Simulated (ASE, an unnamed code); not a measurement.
## Twisted Janus MoSSe bilayer, 38.21° (42 atoms): cheaper and dearer calculations compared

Aim: see how far forces, energy and gap of twisted Janus MoSSe bilayer, 38.21° (42 atoms) move when the settings change, and what each change costs. A setting counts as converged where the r.m.s. difference of forces stays under 1 % of the r.m.s. force.

Program: the unnamed code. Level of theory: Kohn-Sham DFT, PBE+D3(BJ), PAW (set soft_2), plane waves. Results are calculated unless marked as measured.

Report form: the programs' logs are mostly left out.

### Step 1. The structure

The cell holds 42 atoms: 14 Mo, 14 S and 14 Se. Its edges and angles: a = 8.519 Å, b = 8.519 Å, c = 23.690 Å, α = 90.0°, β = 90.0°, γ = 120.0°. It derives from MoSeS (Janus MoSSe). Janus MoSSe (a = 3.22 Å) under Janus MoSSe (a = 3.22 Å), bilayer, commensurate cell of 7 unit cells a layer, twist 38.21 deg; facing planes 3.23 Å apart; 14 Å of vacuum; layers as built, displaced by a Gaussian of 0.01 Å. Regions: layer 1, 21 atoms (7 Mo, 7 S and 7 Se); layer 2, 21 atoms (7 Mo, 7 S and 7 Se). Vacuum lies along c.

Limits known from the start: Beside vacuum, support functions can miss their usual error bounds without a warning. The Brillouin zone is sampled at Γ only, in a cell whose shortest periodic width is 7 Å.

### Step 2. Plane-wave single point

This run is the reference for what follows, at a cutoff of 420 eV.

File input.yaml:

```yaml
crystal:
  lattice:
    - [8.5193, 0.0, 0.0]
    - [-4.25965, 7.37793, 0.0]
    - [0.0, 0.0, 23.69]
  atoms:
    - { symbol: Mo, position: [0.18883, 0.23757, 0.36694] }
    - { symbol: S, position: [0.23622, 0.0458, 0.43194] }
    - { symbol: Se, position: [0.2383, 0.04949, 0.29615] }
    - { symbol: Mo, position: [0.33419, 0.66796, 0.36736] }
    - { symbol: S, position: [0.38318, 0.47858, 0.43138] }
    - { symbol: Se, position: [0.38026, 0.47647, 0.29591] }
    - { symbol: Mo, position: [0.4772, 0.09571, 0.36736] }
    - { symbol: S, position: [0.52383, 0.90711, 0.43156] }
[... 30 atom lines left out ...]
    - { symbol: Se, position: [0.8086, 0.04613, 0.5687] }
    - { symbol: Mo, position: [0.90326, 0.52535, 0.64017] }
    - { symbol: S, position: [0.95352, 0.76474, 0.70452] }
    - { symbol: Se, position: [0.95267, 0.76207, 0.56727] }
kpoints:
  mp_grid: { grid: [1, 1, 1] }
hamiltonian:
  xc: pbe
  dispersion: d3bj
scf:
  occupations: { method: fixed }
output:
  forces: true
  populations: true
  dos:
    method: { smearing: { sigma: 0.08 } }
    de: 0.1
    projected:
      site_lists:
        Mo: [Mo]
        S: [S]
        Se: [Se]
        layer_1: [0, 1, 2, 3, 4, 5, 6, 7, 8, 9, 10, 11, 12, 13, 14, 15, 16, 17, 18, 19, 20]
        layer_2: [21, 22, 23, 24, 25, 26, 27, 28, 29, 30, 31, 32, 33, 34, 35, 36, 37, 38, 39, 40, 41]
  eigenvalues: true
  write_density: true
  write_potential: true
  volumetric_format: npy
```

Started as:

```sh
> dft run input.yaml --threads 8 --pin off --max-ram 15872MiB --backend cpu --events-out ev --progress --plain --runs-dir out
```

The job ended after 16 s (8 threads of AMD EPYC 7R43, shared host; peak memory 1.8 GiB).

The program notes that the exchange-correlation potential is rough where the density is thin.

Numbers from this run:

* free energy: -158630.1799 eV
* free energy per atom: -3776.9090 eV/atom
* SCF cycles: 13
* r.m.s. force component: 0.2085 eV/Å
* longest force: 0.8927 eV/Å
* Fermi energy: 3.789 eV
* gap (highest filled to lowest empty level): 1.187 eV
* spilling of the projection: 0.005078

The r.m.s. force component of 0.21 eV/Å sets the scale for the differences below.

### Step 3. Charge -1 (smearing 0.025 eV, spin polarised)

One electron is added with the atoms held, which probes the frontier levels; spin is allowed. Besides, the occupations change to fermi-dirac smearing of 0.025 eV.

input.yaml, the sections that differ from step 2:

```yaml
total_charge: -1
scf:
  occupations: { method: fermi_dirac, width: 0.025 }
  lower_state_search: "off"
output:
  forces: true
  populations: intrinsic
  dos:
    method: { smearing: { sigma: 0.1 } }
    de: 0.1
    projected:
      site_lists:
        Mo: [Mo]
        S: [S]
        Se: [Se]
        layer_1: [0, 1, 2, 3, 4, 5, 6, 7, 8, 9, 10, 11, 12, 13, 14, 15, 16, 17, 18, 19, 20]
        layer_2: [21, 22, 23, 24, 25, 26, 27, 28, 29, 30, 31, 32, 33, 34, 35, 36, 37, 38, 39, 40, 41]
  eigenvalues: true
  write_density: true
  write_potential: true
  volumetric_format: npy
magnetization:
  spin_polarized: true
# crystal, kpoints, hamiltonian: as in step 2
```

Elapsed: 26 s, on 8 threads; peak memory 2.8 GiB.

The program notes that spin was on with no starting moments.

Keys that differ from the reference: magnetization.spin_polarized = true, scf.lower_state_search = "off", scf.occupations.method = "fermi_dirac", scf.occupations.width = 0.025 and total_charge = -1.

Forces differ from the reference by 59 meV/Å r.m.s., 28 % of their size. It took 1.6 times the reference's time (shared host, so rough). The charged cell sits on a uniform background, and 12 levels, counted over both spins, are partly filled, with a moment of 0.00 μB; smearing, self-interaction or a start without moments can each leave the charge so.

Read from the output:

| Property | Result |
| --- | --- |
| free energy | -158624.8253 eV |
| free energy per atom | -3776.7816 eV/atom |
| SCF cycles | 24 |
| r.m.s. force component | 0.2159 eV/Å |
| longest force | 0.9039 eV/Å |
| Fermi energy | 5.758 eV |
| levels partly filled by over 2 per cent | 12 |

Length of the force by element:

| element | coordination | atoms | mean length of the force (eV/Å) | spread | least | most |
| --- | --- | --- | --- | --- | --- | --- |
| Mo | all | 14 | 0.418 | 0.181 | 0.201 | 0.904 |
| S | all | 14 | 0.274 | 0.103 | 0.0585 | 0.419 |
| Se | all | 14 | 0.329 | 0.135 | 0.0854 | 0.525 |

Intrinsic-atomic-orbital charges by element:

| element | coordination | atoms | mean charge (e) | spread | least | most |
| --- | --- | --- | --- | --- | --- | --- |
| Mo | all | 14 | 0.185 | 0.0031 | 0.182 | 0.194 |
| S | all | 14 | -0.154 | 0.0074 | -0.172 | -0.141 |
| Se | all | 14 | -0.102 | 0.0229 | -0.134 | -0.0739 |

By region:

| region | atoms | mean length of the force (eV/Å) | net charge (e) |
| --- | --- | --- | --- |
| layer 1 | 21 | 0.387 | -0.64 |
| layer 2 | 21 | 0.293 | -0.36 |

Density of states as counts of states in windows of 1 eV (from the Fermi level), total and the larger projections:

| from (eV) | to (eV) | total up | total down | layer 1 | layer 2 | Mo d | S p | Se p |
| --- | --- | --- | --- | --- | --- | --- | --- | --- |
| -14 | -13 | 10.1 | 10.1 | 8.2 | 11.9 | 3.0 | 0.3 | 0.1 |
| -13 | -8 | 0.0 | 0.0 | 0.0 | 0.0 | 0.0 | 0.0 | 0.0 |
| -8 | -7 | 1.9 | 1.9 | 2.3 | 1.5 | 1.1 | 1.1 | 1.1 |
| -7 | -6 | 21.0 | 21.0 | 22.9 | 18.7 | 12.9 | 13.1 | 13.5 |
| -6 | -5 | 16.0 | 16.0 | 14.4 | 17.3 | 7.0 | 10.9 | 10.1 |
| -5 | -4 | 15.5 | 15.5 | 14.9 | 15.9 | 12.5 | 11.2 | 6.4 |
| -4 | -3 | 22.6 | 22.6 | 23.1 | 21.2 | 10.8 | 14.5 | 17.5 |
| -3 | -2 | 18.7 | 18.7 | 17.3 | 19.8 | 21.0 | 7.0 | 8.3 |
| -2 | -1 | 2.1 | 2.1 | 1.8 | 2.4 | 2.4 | 1.3 | 0.4 |
| -1 | 0 | 0.4 | 0.4 | 0.5 | 0.3 | 0.5 | 0.1 | 0.2 |
| 0 | 1 | 23.3 | 23.3 | 23.5 | 21.7 | 32.2 | 4.5 | 7.0 |
| 1 | 2 | 21.3 | 21.3 | 18.3 | 20.5 | 18.7 | 10.2 | 8.9 |
| 2 | 3 | 13.0 | 13.0 | 11.5 | 11.4 | 11.0 | 5.2 | 5.4 |
| 3 | 4 | 1.0 | 1.0 | 0.2 | 0.1 | 0.0 | 0.0 | 0.0 |

Between -26 and -14 eV lie 36 more states.

The stored curve holds about 253 of the 505 electrons; the rest, give or take the few that broadening carries across the Fermi level, lie in deeper levels below its range.

The levels nearest the highest filled one (over half full), pooled over k-points and spins:

| level less the highest filled one (eV) | occupation |
| --- | --- |
| -0.789 | 1 |
| -0.789 | 1 |
| -0.548 | 1 |
| -0.548 | 1 |
| 0 | 1 |
| 0 | 1 |
| 1.40 | 0.138 |
| 1.40 | 0.138 |
| 1.41 | 0.117 |
| 1.41 | 0.117 |
| 1.42 | 0.087 |
| 1.42 | 0.087 |

Planar average of the electrostatic potential energy along the normal, with the Fermi level as zero, after a running mean with a triangular window 4 Å wide at its base:

| height (Å) | potential energy (eV) |
| --- | --- |
| 0.0 | 1.93 |
| 0.7 | 1.91 |
| 1.3 | 1.95 |
| 2.1 | 2.06 |
| 2.7 | 2.18 |
| 3.4 | 2.39 |
| 4.0 | 2.53 |
| 4.7 | 2.20 |
| 5.3 | 1.06 |
| 6.1 | -1.51 |
| 6.7 | -4.34 |
| 7.4 | -8.20 |
| 8.1 | -11.25 |
| 8.7 | -12.37 |
| 9.5 | -10.79 |
| 10.1 | -7.99 |
| 10.8 | -3.53 |
| 11.4 | -1.14 |
| 12.1 | -0.73 |
| 12.7 | -2.33 |
| 13.5 | -5.96 |
| 14.1 | -8.92 |
| 14.8 | -11.66 |
| 15.4 | -12.15 |
| 16.1 | -9.88 |
| 16.9 | -5.76 |
| 17.5 | -2.03 |
| 18.2 | 1.28 |
| 18.8 | 2.73 |
| 19.5 | 3.11 |
| 20.1 | 2.90 |
| 20.9 | 2.58 |
| 21.5 | 2.37 |
| 22.2 | 2.16 |
| 22.8 | 2.03 |
| 23.5 | 1.94 |

Electrostatic potential energy in the ca plane at fractional y = 0.046, with atoms of S and Se within 0.2 Å of it. With pseudopotentials it is smooth inside the atoms' cores, unlike the true potential.

Values in eV, 12 rows by 16 columns, each cell a mean:
```
  4   3   5   7   9   3   3   5   4   4   9   9   9   8   8   8
 -6 -17   1   7   7  -9 -10   4 -13 -21   7   9   9   8   8   8
 -9 -24   3   8   6  -9 -10   4 -18 -25   7   9   9   8   8   8
  3  -1   5   8   8  -2  -5 -12  -5  -2   9   9   9   8   8   8
  4   3   3   6   9   7  -4 -34 -14   8   9   9   9   8   8   8
-10 -21   2   7   9   5  -2 -28  -9   6   9   9   9   8   8   8
-20 -33   1   9   8   2   1   1   3   4   9   9   9   8   8   8
 -8 -17  -1   6   9   6   4   2   5   7   9   9   9   8   8   8
 -6   1 -26 -10   9   7   2 -22  -3   8   9   9   9   8   8   8
 -5   2 -27 -11   8   3  -1 -23  -5   5   9   9   9   8   8   8
  3   4   0   5   9   4   3   1   4   6   9   9   9   8   8   8
  6   6   7   9   9   7   7   6   7   8   9   9   9   8   8   8
```
Columns run along c (16.0 Å, from fractional 0.32 to 1.00 of the cell; values clipped at the 3rd and 97th percentile), rows up along a (8.5 Å). Atoms in or near the plane, at fractional coordinates: S at (0.43, 0.24), S at (0.70, 0.81), Se at (0.57, 0.81).

Valence density in the ca plane at fractional y = 0.046, with atoms of S and Se within 0.2 Å of it. It is the smooth field of the valence electrons, not physical close to the nuclei.

Ten steps, logarithmic in the rise over the least value, from '0' (0 e/Å³) to '9' (31 e/Å³), each cell a mean:
```
00000000011111111100000000011111111100000000
00000001111111111111000001221111111221000000
00000001111122222211000013553211122332100000
00000001111234432111000125895211123223200000
00000000111234431110000125996211123223210000
00000000011123321100000023664211123332100000
00000000011111111100000012222222222221100000
00000000111111111110000000111234421110000000
00000001111111111111000000011356642100000000
00000001111111111111000000011356642100000000
00000001111234422111000000111245432110000000
00000000111246542110000001111122221111000000
00000000011356642100000001111111111111000000
00000000111245532110000001111111111111000000
00000001122223322211000000111111111100000000
00000012443211122332100000011122211000000000
00000024886211123223210000111234321100000000
00000125997311123223210001111234422110000000
00000013675211123333210001122233322111000000
00000012332111112222100001111112111111000000
00000000111111111110000000111111111110000000
00000000000001100000000000000000000000000000
00000000000000000000000000000000000000000000
```
Columns run along c (16.0 Å, from fractional 0.16 to 0.84 of the cell), rows up along a (8.5 Å). Atoms in or near the plane, at fractional coordinates: S at (0.43, 0.24), Se at (0.30, 0.24), S at (0.70, 0.81), Se at (0.57, 0.81).

### Step 4. Own harder PAW set (580 eV)

The potentials are swapped, which tests an error that a higher cutoff doesn't remove. Both sets freeze the same number of core electrons. Besides, the cutoff goes from 420 to 580 eV.

This step: Kohn-Sham DFT, PBE+D3(BJ), PAW (dft set), plane waves (unnamed code).

input.yaml, the sections that differ from step 3:

```yaml
hamiltonian:
  xc: pbe
  dispersion: d3bj
  pseudopotentials: { kind: paw, source: dft }
scf:
  occupations: { method: fixed }
output:
  forces: true
  populations: true
  dos:
    method: { smearing: { sigma: 0.08 } }
    de: 0.1
    projected:
      site_lists:
        Mo: [Mo]
        S: [S]
        Se: [Se]
        layer_1: [0, 1, 2, 3, 4, 5, 6, 7, 8, 9, 10, 11, 12, 13, 14, 15, 16, 17, 18, 19, 20]
        layer_2: [21, 22, 23, 24, 25, 26, 27, 28, 29, 30, 31, 32, 33, 34, 35, 36, 37, 38, 39, 40, 41]
  eigenvalues: true
# crystal, kpoints: as in step 3
# total_charge: removed
# magnetization: removed
```

Elapsed: 20 s, on 8 threads; peak memory 2.9 GiB; 2.3 min of CPU time.

Keys that differ from the reference: hamiltonian.pseudopotentials.kind = "paw" and hamiltonian.pseudopotentials.source = "dft".

Forces differ from the reference by 1.7 meV/Å r.m.s., 0.82 % of their size.

### Step 5. Support functions high

The cell is solved in localised support functions.

This step: Kohn-Sham DFT, PBE+D3(BJ), PAW (set soft_2), localised support functions (high) (unnamed code).

Edit input.yaml of step 4 so:

```diff
@@ -12,5 +12,7 @@
   dispersion: d3bj
-  pseudopotentials: { kind: paw, source: dft }
 scf:
   occupations: { method: fixed }
+  eigensolver: { kind: { support_functions: { accuracy: high } } }
+  mixing: { beta: 0.2 }
+  max_iter: 150
 output:
@@ -19,3 +21,3 @@
   dos:
-    method: { smearing: { sigma: 0.08 } }
+    method: { smearing: { sigma: 0.1 } }
     de: 0.1
```

Wall time 5.6 min (8 threads); peak memory 5.9 GiB; 43 min of CPU time.

The program notes that the band table was not solved further than the SCF left it and it switched symmetry off.

Keys that differ from the reference: support_functions.accuracy = "high", scf.max_iter = 150 and scf.mixing.beta = 0.2.

Forces differ from the reference by 0.55 meV/Å r.m.s., 0.27 % of their size, well within a tolerance of 1 %; the energy by -0.72 meV/atom. It took 5.6 min and 32 cycles; the reference's time can't be set against it, since the two runs asked for unlike analyses.

### Step 6. Cutoff 200 eV

The basis is cut, and this run measures the price in accuracy. It goes from 420 to 200 eV.

This step: Kohn-Sham DFT, PBE+D3(BJ), PAW (set soft_2), plane waves (unnamed code).

input.yaml, the sections that differ from step 5:

```yaml
scf:
  occupations: { method: fixed }
output:
  forces: true
  populations: true
  dos:
    method: { smearing: { sigma: 0.08 } }
    de: 0.1
    projected:
      site_lists:
        Mo: [Mo]
        S: [S]
        Se: [Se]
        layer_1: [0, 1, 2, 3, 4, 5, 6, 7, 8, 9, 10, 11, 12, 13, 14, 15, 16, 17, 18, 19, 20]
        layer_2: [21, 22, 23, 24, 25, 26, 27, 28, 29, 30, 31, 32, 33, 34, 35, 36, 37, 38, 39, 40, 41]
  eigenvalues: true
basis:
  ecutwfc: "200 eV"
# crystal, kpoints, hamiltonian: as in step 5
```

Run time: 5.3 s. Hardware: 8 threads; peak memory 0.88 GiB; 33 s of CPU time.

The program notes that the cutoff lies under the one recommended for these potentials.

Forces differ from the reference by 130 meV/Å r.m.s., 62 % of their size, far over a tolerance of 1 %; the energy by +2311 meV/atom and the gap by +0.060 eV. The setting is coarser than the default on purpose.

### Step 7. Isolated slab (cell lengthened by the program)

Periodic images along the normal couple through the vacuum; this run cuts them off.

Edit input.yaml of step 6 so:

```diff
@@ -7,2 +7,3 @@
     [... the 42 atom lines of step 2 ...]
+  periodic: [true, true, false]
 kpoints:
@@ -16,5 +17,5 @@
   forces: true
-  populations: true
+  populations: intrinsic
   dos:
-    method: { smearing: { sigma: 0.08 } }
+    method: { smearing: { sigma: 0.15 } }
     de: 0.1
@@ -28,3 +29,4 @@
   eigenvalues: true
-basis:
-  ecutwfc: "200 eV"
+  write_density: true
+  write_potential: true
+  volumetric_format: npy
```

The job ended after 29 s (8 threads; peak memory 2.9 GiB).

The program notes that it set the height of the cell itself.

Forces differ from the reference by 4.2 meV/Å r.m.s., 2.0 % of their size; the energy by +1.5 meV/atom and the gap by -0.10 eV. It took 1.8 times the reference's time (shared host, so rough).

Read from the output:

- free energy: -158630.1177 eV
- free energy per atom: -3776.9076 eV/atom
- SCF cycles: 15
- r.m.s. force component: 0.2076 eV/Å
- longest force: 0.886 eV/Å
- Fermi energy: -5.189 eV
- gap (highest filled to lowest empty level): 1.086 eV
- potential 4.5 Å over the upper face: 5.94 eV
- potential 4.5 Å under the lower face: 4.438 eV

Length of the force by element:

| element | coordination | atoms | mean length of the force (eV/Å) | spread | least | most |
| --- | --- | --- | --- | --- | --- | --- |
| Mo | all | 14 | 0.429 | 0.163 | 0.163 | 0.886 |
| S | all | 14 | 0.279 | 0.109 | 0.0642 | 0.471 |
| Se | all | 14 | 0.274 | 0.112 | 0.0822 | 0.425 |

Intrinsic-atomic-orbital charges by element:

| element | coordination | atoms | mean charge (e) | spread | least | most |
| --- | --- | --- | --- | --- | --- | --- |
| Mo | all | 14 | 0.203 | 0.0029 | 0.200 | 0.211 |
| S | all | 14 | -0.118 | 0.0063 | -0.131 | -0.108 |
| Se | all | 14 | -0.0849 | 0.0045 | -0.0924 | -0.0786 |

By region:

| region | atoms | mean length of the force (eV/Å) | net charge (e) |
| --- | --- | --- | --- |
| layer 1 | 21 | 0.361 | -0.02 |
| layer 2 | 21 | 0.293 | 0.02 |

Density of states as counts of states in windows of 1 eV (from the Fermi level), total and the larger projections:

| from (eV) | to (eV) | total | layer 1 | layer 2 | Mo d | S p | Se p | S s |
| --- | --- | --- | --- | --- | --- | --- | --- | --- |
| -18 | -16 | 0.0 | 0.0 | 0.0 | 0.0 | 0.0 | 0.0 | 0.0 |
| -16 | -15 | 1.7 | 1.7 | 0.0 | 0.0 | 0.0 | 0.0 | 0.2 |
| -15 | -14 | 2.3 | 0.4 | 1.9 | 0.0 | 0.0 | 0.0 | 0.3 |
| -14 | -13 | 24.9 | 22.0 | 2.8 | 2.0 | 0.3 | 0.5 | 9.1 |
| -13 | -12 | 27.0 | 3.8 | 23.2 | 3.0 | 0.4 | 0.4 | 12.2 |
| -12 | -7 | 0.0 | 0.0 | 0.0 | 0.0 | 0.0 | 0.0 | 0.0 |
| -7 | -6 | 5.8 | 5.5 | 0.2 | 1.8 | 1.7 | 1.8 | 0.1 |
| -6 | -5 | 33.6 | 20.0 | 13.2 | 10.5 | 9.9 | 10.9 | 0.3 |
| -5 | -4 | 33.0 | 17.7 | 14.9 | 8.6 | 11.0 | 10.5 | 0.7 |
| -4 | -3 | 33.0 | 11.8 | 20.9 | 11.1 | 11.8 | 7.8 | 0.8 |
| -3 | -2 | 40.3 | 24.6 | 15.0 | 12.1 | 12.3 | 14.0 | 0.3 |
| -2 | -1 | 34.2 | 15.4 | 18.4 | 14.5 | 8.5 | 9.9 | 0.3 |
| -1 | 0 | 15.0 | 1.5 | 13.3 | 9.0 | 3.2 | 2.3 | 0.1 |
| 0 | 1 | 2.8 | 1.8 | 1.0 | 1.7 | 0.5 | 0.5 | 0.0 |
| 1 | 2 | 35.0 | 24.7 | 9.2 | 22.9 | 4.0 | 5.8 | 0.2 |
| 2 | 3 | 40.9 | 16.0 | 23.4 | 22.7 | 8.6 | 7.0 | 0.4 |

With fixed occupations the program's Fermi level is the highest filled level; weight inside the gap is the broadening of levels at its edges.

The stored curve holds about 252 of the 504 electrons; the rest, give or take the few that broadening carries across the Fermi level, lie in deeper levels below its range.

The levels nearest the highest filled one (over half full), pooled over k-points and spins:

| level less the highest filled one (eV) | occupation |
| --- | --- |
| -0.696 | 2 |
| -0.669 | 2 |
| -0.648 | 2 |
| -0.643 | 2 |
| -0.627 | 2 |
| 0 | 2 |
| 1.09 | 0 |
| 1.09 | 0 |
| 1.10 | 0 |
| 1.11 | 0 |
| 1.13 | 0 |
| 1.14 | 0 |

Planar average of the electrostatic potential energy along the normal, with the Fermi level as zero, after a running mean with a triangular window 4 Å wide at its base:

| height (Å) | potential energy (eV) |
| --- | --- |
| 0.0 | 4.44 |
| 1.3 | 4.44 |
| 2.5 | 4.44 |
| 3.7 | 4.39 |
| 4.9 | 3.34 |
| 6.2 | -1.03 |
| 7.4 | -6.98 |
| 8.7 | -11.23 |
| 9.8 | -8.28 |
| 11.1 | -1.15 |
| 12.3 | 0.21 |
| 13.6 | -4.96 |
| 14.9 | -10.12 |
| 16.0 | -8.71 |
| 17.3 | -1.31 |
| 18.5 | 4.07 |
| 19.8 | 5.88 |
| 20.9 | 5.94 |
| 22.2 | 5.94 |
| 23.4 | 5.94 |
| 24.7 | 5.94 |
| 25.8 | 5.94 |
| 27.1 | 5.94 |
| 28.3 | 5.94 |
| 29.6 | 5.94 |
| 30.9 | 5.94 |
| 32.0 | 5.84 |
| 33.3 | 5.29 |
| 34.5 | 4.68 |
| 35.8 | 4.44 |
| 36.9 | 4.44 |
| 38.2 | 4.44 |
| 39.4 | 4.44 |
| 40.7 | 4.44 |
| 41.8 | 4.44 |
| 43.1 | 4.44 |

### Step 8. Dispersion D4

One dispersion term is swapped for another; the reference holds D3(BJ). Such a term doesn't depend on the density, so the levels stay.

This step: Kohn-Sham DFT, PBE+D4, PAW (set soft_2), plane waves (unnamed code).

Edit input.yaml of step 7 so:

```diff
@@ -7,3 +7,2 @@
     [... the 42 atom lines of step 2 ...]
-  periodic: [true, true, false]
 kpoints:
@@ -12,3 +11,3 @@
   xc: pbe
-  dispersion: d3bj
+  dispersion: d4
 scf:
@@ -17,3 +16,3 @@
   forces: true
-  populations: intrinsic
+  populations: true
   dos:
@@ -29,4 +28 @@
   eigenvalues: true
-  write_density: true
-  write_potential: true
-  volumetric_format: npy
```

It took 11 s on 8 threads; peak memory 1.7 GiB; 74 s of CPU time.

Forces differ from the reference by 11 meV/Å r.m.s., 5.3 % of their size.

(Continued in part 2 of 2.)

[Logs are printed without paths, hosts, clocks, repeated set-up lines and the standing remarks that a program may print on its own settings, such as how far it seeks lower states.]

[Hosts, paths, dates, database ids (printed as entryN), source tags and the programs' standing remarks are cut or masked in the printed files.]
